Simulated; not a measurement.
# 1T-CaCl2 3 layers, AA: dipole of the cell against applied field, fitted and tested on a withheld row

System: 1T-CaCl2 3 layers, AA, 6 Cl and 3 Ca in the cell. Cell as run: a = 4.074, b = 4.074, c = 32.343 Å, angles 90.0, 90.0, 120.0°, 9 atoms. From the study “3-layer 1T-CaCl2 (AA) in a perpendicular field”.

Method: plane-wave DFT, PBE-D3(BJ), built-in PAW; response to a field along the normal, atoms held. The program's warnings: xc potential rough in thin density. Semilocal functionals give gaps that are too small, and excitons are not included.

Computed values, one withheld:

```tsv
applied field (V/Å)	dipole of the cell (e·Å)
-0.1	-0.0847
0	0.0000
0.1	?
0.2	0.1695
0.3	0.2542
```

Q: Fit the rows given and predict the dipole of the cell at applied field = 0.1 V/Å.

**Law.** In a weak field the induced dipole is proportional to the field, so the points should lie on a straight line whose intercept is the permanent dipole. In symbols, p = c0 + c1 F, with dipole of the cell in e·Å.

**Fit.** Least squares on 4 rows: the means are 0.1 for F and 0.08475 for the value; the sums about the means are Sxx = 0.1 and Sxy = 0.08473. So c1 = Sxy/Sxx = 0.8473 and c0 = 0.08475 − c1 × 0.1 = 2.0000e-5.

```tsv
applied field (V/Å)	computed	fit	computed − fit
-0.1	-0.0847	-0.08471	0.00001
0	0.0000	0.00002	-0.00002
0.2	0.1695	0.16948	0.00002
0.3	0.2542	0.25421	-0.00001
```

The slope, 0.847 e Å²/V, is the response of the cell; times 14.40 eV Å it is a polarisability volume α of 12.2 Å³. Over the cell's area of 14.38 Å², 4πα/A = 10.7 Å, which in a slab model is d (1 − 1/ε).

**Prediction.** At applied field = 0.1 V/Å the law predicts 0.08475 e·Å. The computed value is 0.0847 e·Å, within one unit of its last digit of the prediction. The row lies between fitted rows, so this is an interpolation. The miss is of the size of the rounding of the printed values.

Wall times in the study that this comes from, which may hold more runs than are used here (PBE-D3(BJ), CaCl2, 9 atoms, k-mesh 12×12×1, cutoff 420 eV), all on 4 threads of Arm Neoverse N1, shared host:

| run | runs | wall time |
| --- | --- | --- |
| SCF, bands and DOS | 1 | 48 s |
| SCF and bands | 4 | 47 to 49 s each |

[Logs are printed without paths, hosts, clocks, repeated set-up lines and the standing remarks that a program may print on its own settings, such as how far it seeks lower states.]

[Hosts, paths, dates, database ids (printed as entryN), source tags and the programs' standing remarks are cut or masked in the printed files.]

[Maps of the electrostatic potential energy from the program leave out the sawtooth potential of an applied field or a dipole correction, so their vacuum need not be flat; planar profiles and work functions include it.]
